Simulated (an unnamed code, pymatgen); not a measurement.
# Indexing a powder pattern

Radiation: neutrons of λ = 1.494 Å. One phase. It contains Cs, Sr and Si. Its calculated density is 3.79 g/cm³.

The pattern is calculated, not measured: kinematic powder neutron diffraction, constant wavelength, bound coherent scattering lengths of natural elements, Lorentz factor 1/(sin² θ cos θ), nuclear scattering alone (pymatgen; no thermal factor). Listed are lines of intensity 0.1 or more between 10° and 50°.

```
2θ (°)      I
10.993    0.5
22.089   18.6
24.456    6.7
25.428    2.2
27.776  100.0
33.188   20.5
33.399    4.3
33.929    4.3
36.268   39.3
38.010    0.2
42.440    9.2
42.874   21.5
43.383   19.6
44.231    4.5
45.057    2.1
49.974   19.8
```

**Task.** Index the lines, give the cell and say what the absences tell of the space group.

The lines index on tetragonal axes, where 1/d² = (h² + k²)/a² + l²/c². Least squares over the listed lines gives 1/a² = 0.043401 and 1/c² = 0.004111 Å⁻².

| 2θ (°) | 1/d² obs | hkl | 1/d² calc |
| --- | --- | --- | --- |
| 10.993 | 0.01644 | 002 | 0.01644 |
| 22.089 | 0.06577 | 004 | 0.06577 |
| 24.456 | 0.08039 | 103 | 0.08040 |
| 25.428 | 0.08680 | 110 | 0.08680 |
| 27.776 | 0.10325 | 112 | 0.10324 |
| 33.188 | 0.14616 | 105 | 0.14616 |
| 33.399 | 0.14797 | 006 | 0.14798 |
| 33.929 | 0.15257 | 114 | 0.15257 |
| 36.268 | 0.17360 | 200 | 0.17360 |
| 38.010 | 0.19005 | 202 | 0.19005 |
| 42.440 | 0.23478 | 116 | 0.23478 |
| 42.874 | 0.23938 | 204 | 0.23937 |
| 43.383 | 0.24482 | 107 | 0.24482 |
| 44.231 | 0.25400 | 213 | 0.25400 |
| 45.057 | 0.26308 | 008 | 0.26307 |
| 49.974 | 0.31977 | 215 | 0.31977 |

Cell: a = 4.8001 Å, c = 15.5974 Å; volume 359.4 Å³.

All indices obey h+k+l=2n, so the lattice is body-centred (I). The space group sets no further condition on zones or rows. Absences alone leave I4, I-4, I4/m, I422, I4mm, I-4m2, I-42m and I4/mmm; intensities must choose among them.

The cell's mass is ρV/1.6605 = 819 u, which 2 × Cs2SrSi2 (409.60 u each) matches.

The pattern was computed from this structure, Cs2SrSi2, I4/mmm (no. 139):

```csv
site,atom,x,y,z
4d,Cs,1/2,0,1/4
2a,Sr,0,0,0
4e,Si,1/2,1/2,0.0720
```

The structure is made up (other elements in a known structure type) and was relaxed with DFT (PBEsol) in that symmetry; it need not be stable.

Wall times of the underlying runs (Cs2SrSi2), all on 4 threads of Arm Neoverse V1, shared host:

| program | run | level | atoms | k-mesh | cutoff | wall time |
| --- | --- | --- | --- | --- | --- | --- |
| pymatgen | neutron powder pattern | – | – | – | – | 1.5 s |
| unnamed code | cell relaxation | PBEsol | 5 | 7×7×7 | 420 eV | 43 s |

[Logs are printed without paths, hosts, clocks, repeated set-up lines and the standing remarks that a program may print on its own settings, such as how far it seeks lower states.]

[A formula made up here can match a known compound.]
